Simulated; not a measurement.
# Simulated STM of Al(100)-p(2x2)-K surface alloy

What would an STM show on Al(100)-p(2x2)-K surface alloy at several biases?

Main program and level: unnamed code; plane-wave DFT, LDA, built-in PAW, in the first sound run; inputs show where later runs differ.

## Step 1: The structure

The cell holds 16 atoms: 15 Al and 1 K. Its edges and angles: a = 5.728 Å, b = 5.728 Å, c = 24.687 Å, α = 90.0°, β = 90.0°, γ = 90.0°. Vacuum lies along c.

As a file:

```cif
data_structure
_symmetry_space_group_name_H-M 'P 1'
_symmetry_Int_Tables_number 1
_cell_length_a 5.7276
_cell_length_b 5.7276
_cell_length_c 24.6870
_cell_angle_alpha 90.000
_cell_angle_beta 90.000
_cell_angle_gamma 90.000
_cell_volume 809.86
loop_
_atom_site_label
_atom_site_type_symbol
_atom_site_fract_x
_atom_site_fract_y
_atom_site_fract_z
_atom_site_occupancy
Al1 Al 0.25000 0.25000 0.34431 1
Al2 Al 0.25000 0.75000 0.34431 1
Al3 Al 0.75000 0.25000 0.34431 1
Al4 Al 0.75000 0.75000 0.34431 1
Al5 Al 0.00000 0.00000 0.42634 1
Al6 Al 0.00000 0.50000 0.42634 1
Al7 Al 0.50000 0.00000 0.42634 1
Al8 Al 0.50000 0.50000 0.42634 1
Al9 Al 0.25000 0.25000 0.50836 1
Al10 Al 0.25000 0.75000 0.50836 1
Al11 Al 0.75000 0.25000 0.50836 1
Al12 Al 0.75000 0.75000 0.50836 1
Al13 Al 0.00000 0.00000 0.59039 1
Al14 Al 0.00000 0.50000 0.59039 1
Al15 Al 0.50000 0.00000 0.59039 1
K16 K 0.50000 0.50000 0.65569 1
```

## Step 2: Relaxation

The structure is relaxed first, because levels and dipoles at a surface follow the positions of the outer atoms.

Input file input.yaml:

```yaml
crystal:
  lattice:
    - [5.7275649276, 0.0, 0.0]
    - [0.0, 5.7275649276, 0.0]
    - [0.0, 0.0, 24.687]
  atoms:
    - { symbol: Al, position: [0.25, 0.25, 0.3443107709] }
    - { symbol: Al, position: [0.25, 0.75, 0.3443107709] }
    - { symbol: Al, position: [0.75, 0.25, 0.3443107709] }
    - { symbol: Al, position: [0.75, 0.75, 0.3443107709] }
    - { symbol: Al, position: [0.0, 0.0, 0.4263377486] }
    - { symbol: Al, position: [0.0, 0.5, 0.4263377486] }
    - { symbol: Al, position: [0.5, 0.0, 0.4263377486] }
    - { symbol: Al, position: [0.5, 0.5, 0.4263377486] }
    - { symbol: Al, position: [0.25, 0.25, 0.5083647264] }
    - { symbol: Al, position: [0.25, 0.75, 0.5083647264] }
    - { symbol: Al, position: [0.75, 0.25, 0.5083647264] }
    - { symbol: Al, position: [0.75, 0.75, 0.5083647264] }
    - { symbol: Al, position: [0.0, 0.0, 0.5903917041] }
    - { symbol: Al, position: [0.0, 0.5, 0.5903917041] }
    - { symbol: Al, position: [0.5, 0.0, 0.5903917041] }
    - { symbol: K, position: [0.5, 0.5, 0.6556892291] }
kpoints:
  mp_grid: { grid: [5, 5, 1] }
hamiltonian:
  xc: lda
scf:
  occupations: { method: fermi_dirac, width: 0.1 }
  convergence: { dr2_threshold: 1.0e-08 }
efield:
  axis: 3
  dipole_correction: true
  ramp_position: 0.97
  ramp_width: 0.06
relax:
  f_tol: 0.015
  max_steps: 90
  constraints: [{ sites: [0, 1, 2, 3, 4, 5, 6, 7] }]
output:
  write_potential: true
  write_density: true
  volumetric_format: npy
```

Run with:

```
$ dft run input.yaml --threads 2 --pin off --max-ram 3072MiB --backend cpu --events-out ev --progress --plain --runs-dir out
```

Numbers of over 12 decimals in the logs are rounded to 6 here.

The program printed:

```text
Engine: dft, aarch64-unknown-linux-gnu
Pseudopotentials: kind: paw
Pseudopotential: Al, paw, valence charge 3, recommended cutoff 420 eV (normal), Al.paw
Pseudopotential: K, paw, valence charge 9, recommended cutoff 420 eV (normal), K.paw
Functional definition: SPW92
  exchange = slater_x
  correlation = pw_c
Crystal: 16 atoms, lattice volume = 809.857 Å³
Basis set: ecut = 420 eV, 15927 PW (Γ)
Bands: 43, of which v1, the nominal top of the filled ones, is band 27 counted from 1 (26 counted from 0)
Symmetry: 8 space group operations
Space group: P4mm (ITA 99), of the structure as read, at distance tolerance 9.3e-5 Å
k-points: 6 of 25
Non-local potential: Al, projectors of the file, l = 0: 2, l = 1: 2, l = 2: 1
Non-local potential: K, projectors of the file, l = 0: 3, l = 1: 2, l = 2: 2
PAW form: soft (Blöchl's): semilocal exchange-correlation on the pseudo side does not see the compensation charge
PAW frozen core: Al, regenerated for the run's functional, and the local potential with it (the file was generated under x = pbe(κ = 0.804, μ = 0.219515), c = pbe(β = 0.066725))
PAW frozen core: K, regenerated for the run's functional, and the local potential with it (the file was generated under x = pbe(κ = 0.804, μ = 0.219515), c = pbe(β = 0.066725))
PAW one-centre angular grid: Al, 110 points (default); XC on 64 Gauss nodes
PAW one-centre angular grid: K, 110 points (default); XC on 64 Gauss nodes
Initial density: superposition of atomic densities (neutral atoms: chi_scale 0, normalization atom), corrected by the library's trained network
Initial wavefunctions: pseudopotential atomic-orbital guess
Functional: x = slater, c = lda
SCF iter   1: F=—  HF=-9185.419465 eV  |F-HF|=—  |Δ(HF+E_count)|=         —  Δρ=2.40e-3  dr2=1.74e-1  ethr=1.77e-3  p=0.355 e·Å  D=7.92e-2 V/Å  ΔV_dip=-1.96 eV  dr2_dipole=6.87e-2  V_vac-E_F(+/−)=2.34/4.29 eV  ⟨swp⟩=18.7  Hψ=2087  notcnv=0
efield: sawtooth ramp at fractional position 0.9700 (set: `efield.ramp_position`, or a place that a band, a saddle search or an elastic batch's reference lends), width 0.0600; the density the first Hamiltonian is built on has a dipole p = 0.355 e·Å; the dipole correction subtracts the counter field D = 7.92e-2 V/Å, which shifts the + side's vacuum level by -1.96 eV against the − side's; the planar-averaged density in the ramp window peaks in size at 1.7e-5 e/Å³
preconditioner: auto → LDOS  [metal: Δε(μ)=0.168 eV  Ē_g=5.871 eV  σ=0.100 eV  W_gap=0.39  n_scr=84 (ndim 8)  ℏωp=8.8 eV  f_vac=0.530  D(μ)=7.16/eV (n_scr^D=28)  β→1.0]
SCF iter   2: F=—  HF=-9185.402843 eV  |F-HF|=—  |Δ(HF+E_count)|=   1.66e-2  Δρ=7.19e-4  dr2=1.35e-2  ethr=3.23e-4  p=0.415 e·Å  D=9.27e-2 V/Å  ΔV_dip=-2.29 eV  dr2_dipole=2.93e-3  V_vac-E_F(+/−)=2.19/4.48 eV  ⟨swp⟩=4.7  Hψ=568  notcnv=0
SCF iter   3: F=—  HF=-9185.401709 eV  |F-HF|=—  |Δ(HF+E_count)|=   1.13e-3  Δρ=3.31e-4  dr2=2.80e-3  ethr=2.49e-5  p=0.396 e·Å  D=8.84e-2 V/Å  ΔV_dip=-2.18 eV  dr2_dipole=6.70e-4  V_vac-E_F(+/−)=2.29/4.47 eV  ⟨swp⟩=2.2  Hψ=489  notcnv=0
SCF iter   4: F=—  HF=-9185.401305 eV  |F-HF|=—  |Δ(HF+E_count)|=   4.04e-4  Δρ=8.42e-5  dr2=2.91e-4  ethr=5.18e-6  p=0.397 e·Å  D=8.88e-2 V/Å  ΔV_dip=-2.19 eV  dr2_dipole=1.02e-4  V_vac-E_F(+/−)=2.28/4.47 eV  ⟨swp⟩=2.7  Hψ=451  notcnv=0
SCF iter   5: F=—  HF=-9185.401286 eV  |F-HF|=—  |Δ(HF+E_count)|=   1.89e-5  Δρ=2.84e-5  dr2=1.83e-5  ethr=5.39e-7  p=0.398 e·Å  D=8.89e-2 V/Å  ΔV_dip=-2.19 eV  dr2_dipole=5.04e-6  V_vac-E_F(+/−)=2.27/4.47 eV  ⟨swp⟩=2.0  Hψ=300  notcnv=0
SCF iter   6: F=—  HF=-9185.401291 eV  |F-HF|=—  |Δ(HF+E_count)|=   4.88e-6  Δρ=4.47e-6  dr2=4.96e-7  ethr=3.39e-8  p=0.398 e·Å  D=8.89e-2 V/Å  ΔV_dip=-2.20 eV  dr2_dipole=5.52e-8  V_vac-E_F(+/−)=2.27/4.47 eV  ⟨swp⟩=2.2  Hψ=442  notcnv=0
SCF iter   7: F=—  HF=-9185.401250 eV  |F-HF|=—  |Δ(HF+E_count)|=   4.14e-5  Δρ=1.55e-6  dr2=7.93e-8  ethr=9.19e-10  p=0.398 e·Å  D=8.89e-2 V/Å  ΔV_dip=-2.20 eV  dr2_dipole=5.99e-9  V_vac-E_F(+/−)=2.27/4.47 eV  ⟨swp⟩=3.5  Hψ=552  notcnv=0
SCF iter   8: F=-9185.401250 eV  HF=-9185.401250 eV  |F-HF|=6.71e-10  |Δ(HF+E_count)|=   6.29e-8  Δρ=4.91e-7  dr2=6.76e-9  ethr=1.85e-11  p=0.398 e·Å  D=8.89e-2 V/Å  ΔV_dip=-2.20 eV  dr2_dipole=1.08e-9  V_vac-E_F(+/−)=2.27/4.47 eV  ⟨swp⟩=8.8  Hψ=1884  notcnv=0
SCF 1 converged in 8 iterations: F = -9185.401250 eV  dr2 = 6.76e-9
  greatest PAW one-centre occupation: 0.985 electrons in one spin orbital (limit 2), on the K atom at site 15 (counted from 0), in its partial waves of l = 0
relax step   1: F+E_penalty+E_count = -9185.40124992 eV  Δ(F+E_penalty+E_count) = +0.000e0 eV  max|allowed force component| = 6.385e-1 eV/Å  Δτ_max = 0.0000 Å  (8 SCF iters, accepted)
Initial density: handed on by an earlier stage of this run
Initial wavefunctions: those handed on with the density
iter 1 solved again at ethr=2.64e-4 eV; its pass at ethr=3.10e-3 eV (dr2=1.43e-1 eV) is discarded
SCF iter   1: F=—  HF=-9185.578467 eV  |F-HF|=—  |Δ(HF+E_count)|=         —  Δρ=2.05e-3  dr2=1.98e-1  ethr=2.64e-4  p=0.398 e·Å  D=8.89e-2 V/Å  ΔV_dip=-2.20 eV  dr2_dipole=1.38e-2  V_vac-E_F(+/−)=2.31/4.50 eV  ⟨swp⟩=1.7  Hψ=1041  notcnv=0  defer=1
efield: sawtooth ramp at fractional position 0.9700 (set: `efield.ramp_position`, or a place that a band, a saddle search or an elastic batch's reference lends), width 0.0600; the density the first Hamiltonian is built on has a dipole p = 0.398 e·Å; the dipole correction subtracts the counter field D = 8.89e-2 V/Å, which shifts the + side's vacuum level by -2.20 eV against the − side's; the planar-averaged density in the ramp window peaks in size at 1.3e-7 e/Å³
eigensolver tolerance schedule calibrated: the retry pair's looser diagonalisation under-reported the residual by θ = 0.28 (0.26/decade); ethr = c·dr2/N_el runs at the constant in force after the calibration composes with the one it found (an armed cap, an earlier calibration), c = 1.5e-2
preconditioner: auto → LDOS  [metal: Δε(μ)=0.181 eV  Ē_g=5.920 eV  σ=0.100 eV  W_gap=0.42  n_scr=84 (ndim 8)  ℏωp=8.8 eV  f_vac=0.533  D(μ)=6.07/eV (n_scr^D=20)  β→1.0]
SCF iter   2: F=—  HF=-9185.547918 eV  |F-HF|=—  |Δ(HF+E_count)|=   3.05e-2  Δρ=1.12e-3  dr2=2.68e-2  ethr=5.33e-5  p=0.404 e·Å  D=9.02e-2 V/Å  ΔV_dip=-2.23 eV  dr2_dipole=4.94e-5  V_vac-E_F(+/−)=2.24/4.47 eV  ⟨swp⟩=3.7  Hψ=711  notcnv=0  defer=1
SCF iter   3: F=—  HF=-9185.543295 eV  |F-HF|=—  |Δ(HF+E_count)|=   4.62e-3  Δρ=1.96e-4  dr2=1.38e-3  ethr=7.19e-6  p=0.395 e·Å  D=8.82e-2 V/Å  ΔV_dip=-2.18 eV  dr2_dipole=7.24e-6  V_vac-E_F(+/−)=2.30/4.48 eV  ⟨swp⟩=3.0  Hψ=577  notcnv=0  defer=1
[...]
SCF iter   5: F=—  HF=-9185.544510 eV  |F-HF|=—  |Δ(HF+E_count)|=   4.34e-5  Δρ=3.13e-6  dr2=8.37e-8  ethr=1.32e-9  p=0.393 e·Å  D=8.79e-2 V/Å  ΔV_dip=-2.17 eV  dr2_dipole=4.18e-10  V_vac-E_F(+/−)=2.30/4.47 eV  ⟨swp⟩=2.8  Hψ=468  notcnv=0
SCF iter   6: F=-9185.544510 eV  HF=-9185.544510 eV  |F-HF|=4.98e-9  |Δ(HF+E_count)|=   7.39e-9  Δρ=5.10e-7  dr2=2.25e-9  ethr=1.85e-11  p=0.393 e·Å  D=8.79e-2 V/Å  ΔV_dip=-2.17 eV  dr2_dipole=1.61e-12  V_vac-E_F(+/−)=2.30/4.47 eV  ⟨swp⟩=10.0  Hψ=1866  notcnv=0
SCF 3 converged in 6 iterations: F = -9185.544510 eV  dr2 = 2.25e-9
relax step   3: F+E_penalty+E_count = -9185.54451016 eV  Δ(F+E_penalty+E_count) = -1.480e-3 eV  max|allowed force component| = 1.673e-2 eV/Å  Δτ_max = 0.0436 Å  (6 SCF iters, accepted)
SCF iter   1: F=—  HF=-9185.544896 eV  |F-HF|=—  |Δ(HF+E_count)|=         —  Δρ=1.11e-4  dr2=1.11e-3  ethr=4.78e-6  p=0.393 e·Å  D=8.79e-2 V/Å  ΔV_dip=-2.17 eV  dr2_dipole=2.92e-4  V_vac-E_F(+/−)=2.30/4.47 eV  ⟨swp⟩=2.0  Hψ=587  notcnv=0
efield: sawtooth ramp at fractional position 0.9700 (set: `efield.ramp_position`, or a place that a band, a saddle search or an elastic batch's reference lends), width 0.0600; the density the first Hamiltonian is built on has a dipole p = 0.393 e·Å; the dipole correction subtracts the counter field D = 8.79e-2 V/Å, which shifts the + side's vacuum level by -2.17 eV against the − side's; the planar-averaged density in the ramp window peaks in size at 2.5e-7 e/Å³
preconditioner: auto → LDOS  [metal: Δε(μ)=0.172 eV  Ē_g=5.883 eV  σ=0.100 eV  W_gap=0.40  n_scr=84 (ndim 8)  ℏωp=8.8 eV  f_vac=0.531  D(μ)=6.18/eV (n_scr^D=20)  β→1.0]
SCF iter   2: F=—  HF=-9185.544778 eV  |F-HF|=—  |Δ(HF+E_count)|=   1.18e-4  Δρ=3.47e-5  dr2=2.78e-5  ethr=2.06e-6  p=0.396 e·Å  D=8.85e-2 V/Å  ΔV_dip=-2.18 eV  dr2_dipole=6.54e-6  V_vac-E_F(+/−)=2.29/4.48 eV  ⟨swp⟩=1.0  Hψ=306  notcnv=0
SCF iter   3: F=—  HF=-9185.544784 eV  |F-HF|=—  |Δ(HF+E_count)|=   5.99e-6  Δρ=9.20e-6  dr2=5.66e-6  ethr=5.15e-8  p=0.395 e·Å  D=8.83e-2 V/Å  ΔV_dip=-2.18 eV  dr2_dipole=2.38e-6  V_vac-E_F(+/−)=2.29/4.47 eV  ⟨swp⟩=2.3  Hψ=458  notcnv=0
SCF iter   4: F=—  HF=-9185.544738 eV  |F-HF|=—  |Δ(HF+E_count)|=   4.60e-5  Δρ=2.28e-6  dr2=2.94e-7  ethr=1.05e-8  p=0.395 e·Å  D=8.83e-2 V/Å  ΔV_dip=-2.18 eV  dr2_dipole=7.40e-8  V_vac-E_F(+/−)=2.29/4.47 eV  ⟨swp⟩=1.3  Hψ=317  notcnv=0
SCF iter   5: F=—  HF=-9185.544738 eV  |F-HF|=—  |Δ(HF+E_count)|=   1.19e-7  Δρ=4.47e-7  dr2=1.17e-8  ethr=5.44e-10  p=0.395 e·Å  D=8.83e-2 V/Å  ΔV_dip=-2.18 eV  dr2_dipole=2.71e-9  V_vac-E_F(+/−)=2.29/4.47 eV  ⟨swp⟩=2.7  Hψ=387  notcnv=0
SCF iter   6: F=-9185.544738 eV  HF=-9185.544738 eV  |F-HF|=3.20e-10  |Δ(HF+E_count)|=   2.15e-9  Δρ=1.40e-7  dr2=3.71e-10  ethr=1.85e-11  p=0.395 e·Å  D=8.83e-2 V/Å  ΔV_dip=-2.18 eV  dr2_dipole=6.33e-11  V_vac-E_F(+/−)=2.29/4.47 eV  ⟨swp⟩=9.8  Hψ=1655  notcnv=0
SCF 4 converged in 6 iterations: F = -9185.544738 eV  dr2 = 3.71e-10
relax step   4: F+E_penalty+E_count = -9185.54473764 eV  Δ(F+E_penalty+E_count) = -2.275e-4 eV  max|allowed force component| = 7.737e-3 eV/Å  Δτ_max = 0.0070 Å  (6 SCF iters, accepted)
NSCF: frozen V_eff on 6 k-points
the band table was solved once a step of the walk had ended and its energy, with any forces and stress, was formed, with the checks that follow a solve (1583 applications of the Hamiltonian). They found nothing against the state; the energy, forces and stress were not computed again (output.eigenvalues in the input reference)
WARN: The output density's exchange-correlation potential varies sharply where the density is thin. Do not read a vacuum level from v_tot or v_xc, or from such a field of the output density. On a cell that repeats whose density bears no net charge and no dipole along the vacuum's axis use v_es (v_loc + v_h of the components); under efield.dipole_correction with no amplitude use v_es + v_field, which holds any externa [...]
SCF converged after 6 iterations
Free energy (F): -9185.544738 eV
Harris-Foulkes:  -9185.544738 eV  (|F-HF|=3.20e-10)
Internal energy: -9185.327833 eV  (E = F + TS)
E sigma→0 (E₀):  -9185.436285 eV
Entropy (-TS):   -0.216905 eV (-13.557 meV/atom)
Fermi energy:    0.409443 eV
Dipole field:    D = 0.088350 V/Å  (p = 0.395414 e·Å, saw-weighted, corrected)
Work function:   Φ+ = 2.2930 eV   Φ− = 4.4741 eV
Levels:          The Fermi level and band energies are counted from a zero that moves with the ramp; work functions are not
--- Per-component energies (eV) ---
  E_band       = -313.539974
  E_kinetic    = 576.920134
  E_local      = -13239.936675  (includes V_loc(G=0)·N_el)
  E_nonlocal   = 182.928817
  E_hartree    = 6421.254056
  E_xc         = -710.973188
  E_vxc        = -587.266289  (∫ρ·V_xc dr)
  E_paw        = -7390.700475  (= ΣΔE_a)
  E_vpaw       = -89.744183  (= ΣTr[D̂ρ^β])
  E_aug_tail   = -0.000060  (compensation charges beyond the density's cutoff)
  E_efield     = 0.017467  (sawtooth field / dipole correction)
  E_vefield    = 1.049383  (∫n·V_field dr)
  E_ewald      = 4974.068843
  E_core_change = 1.093248  (= ΣΔE_core)
  E_smearing   = -0.216905  (= −TS)
  E_closure    = -0.000000  (closes the sum)
  Σ components = -9185.544738   (vs F -9185.544738, Δ=0.00e0)
--- Forces (eV/Å), atoms counted from 1 ---
  atom   1  Al    -0.01287099    -0.01287099    -0.00878964
  atom   2  Al    -0.01287099     0.01287099    -0.00878964
  atom   3  Al     0.01287099    -0.01287099    -0.00878964
  atom   4  Al     0.01287099     0.01287099    -0.00878964
  atom   5  Al    -0.00000000     0.00000000     0.07760698
  atom   6  Al     0.00000000     0.00000000    -0.06438298
  atom   7  Al     0.00000000     0.00000000    -0.06438298
  atom   8  Al     0.00000000     0.00000000     0.06879697
  atom   9  Al    -0.00064123    -0.00064123     0.00374476
  atom  10  Al    -0.00064123     0.00064123     0.00374476
  atom  11  Al     0.00064123    -0.00064123     0.00374476
  atom  12  Al     0.00064123     0.00064123     0.00374476
  atom  13  Al    -0.00000000     0.00000000    -0.00437420
  atom  14  Al     0.00000000     0.00000000    -0.00052975
  atom  15  Al    -0.00000000     0.00000000    -0.00052975
  atom  16  K      0.00000000     0.00000000     0.00773745
  max |Σ_I F_I| component: 2.38e-4 eV/Å
--- Band table (eV; the first three rows and the last of 6) ---
  k-point 0: bands = [... 23 lower, -0.7016, -0.4757, -0.4757, -0.3584, 0.2191, 0.6268, 0.6268, 0.8131, ... 12 higher]
  k-point 1: bands = [... 23 lower, -1.2222, -0.6662, -0.0778, 0.4865, 0.6293, 0.6615, 0.7943, 0.9721, ... 12 higher]
  k-point 2: bands = [... 23 lower, -0.7644, -0.4448, -0.2905, 0.1802, 0.2458, 0.9714, 1.2648, 1.4072, ... 12 higher]
  k-point 5: bands = [... 23 lower, -0.0260, 0.2323, 0.5935, 0.6496, 0.7466, 0.9186, 1.0501, 1.1092, ... 12 higher]
--- Relaxed structure (4 steps of the walk, 4 accepted, 0 SCFs on fresh bases) ---
  F+E_penalty+E_count = -9185.54473764 eV   max|allowed force component| = 7.737e-3 eV/Å
  atoms:
    - { symbol: Al, position: [0.25, 0.25, 0.3443107709] }
    - { symbol: Al, position: [0.25, 0.75, 0.3443107709] }
    - { symbol: Al, position: [0.75, 0.25, 0.3443107709] }
    - { symbol: Al, position: [0.75, 0.75, 0.3443107709] }
    - { symbol: Al, position: [0.0, 0.0, 0.426338] }
    - { symbol: Al, position: [0.0, 0.5, 0.426338] }
    - { symbol: Al, position: [0.5, 0.0, 0.426338] }
    - { symbol: Al, position: [0.5, 0.5, 0.426338] }
    - { symbol: Al, position: [0.252089, 0.252089, 0.510271] }
    - { symbol: Al, position: [0.252089, 0.747911, 0.510271] }
    - { symbol: Al, position: [0.747911, 0.252089, 0.510271] }
    - { symbol: Al, position: [0.747911, 0.747911, 0.510271] }
    - { symbol: Al, position: [0, 0.0, 0.592921] }
    - { symbol: Al, position: [0, 0.5, 0.584350] }
    - { symbol: Al, position: [0.5, 0.0, 0.584350] }
    - { symbol: K, position: [0.5, 0.5, 0.653221] }
```

Run time: 73 s. Hardware: 2 threads of Arm Neoverse N1, shared host; peak memory 0.78 GiB.

The steps of the relaxation:

```csv
step,energy less that of the first step (eV),largest force component (eV/Å)
1,0.0000,0.6385
2,-0.1418,0.0766
3,-0.1433,0.0167
4,-0.1435,0.0077
```

The run keeps the 8 symmetry operations that it works with, so distortions that break them were not tested.

The atoms that moved most (Å):

| atom | dx | dy | dz | length |
| --- | --- | --- | --- | --- |
| Al14 | 0.000 | 0.000 | -0.149 | 0.149 |
| Al15 | 0.000 | 0.000 | -0.149 | 0.149 |
| Al13 | 0.000 | 0.000 | 0.062 | 0.062 |
| K16 | 0.000 | 0.000 | -0.061 | 0.061 |
| Al9 | 0.012 | 0.012 | 0.047 | 0.050 |
| Al10 | 0.012 | -0.012 | 0.047 | 0.050 |
| Al11 | -0.012 | 0.012 | 0.047 | 0.050 |
| Al12 | -0.012 | -0.012 | 0.047 | 0.050 |

This step gave:

```
energy at zero smearing        : -9185.4363 eV
work function, upper face      : 2.293 eV
work function, lower face      : 4.474 eV
dipole along the normal        : 0.3954 e·Å
step between the vacuum levels : -2.181 eV
```

The relaxation took 4 steps and lowered the energy by 0.14 eV; the largest force on the free atoms ends at 0.0077 eV/Å.

The work function of the upper face is 2.29 eV.

(Continued in part 2 of 3.)

[Logs are printed without paths, hosts, clocks, repeated set-up lines and the standing remarks that a program may print on its own settings, such as how far it seeks lower states.]

[Hosts, paths, dates, database ids (printed as entryN), source tags and the programs' standing remarks are cut or masked in the printed files.]
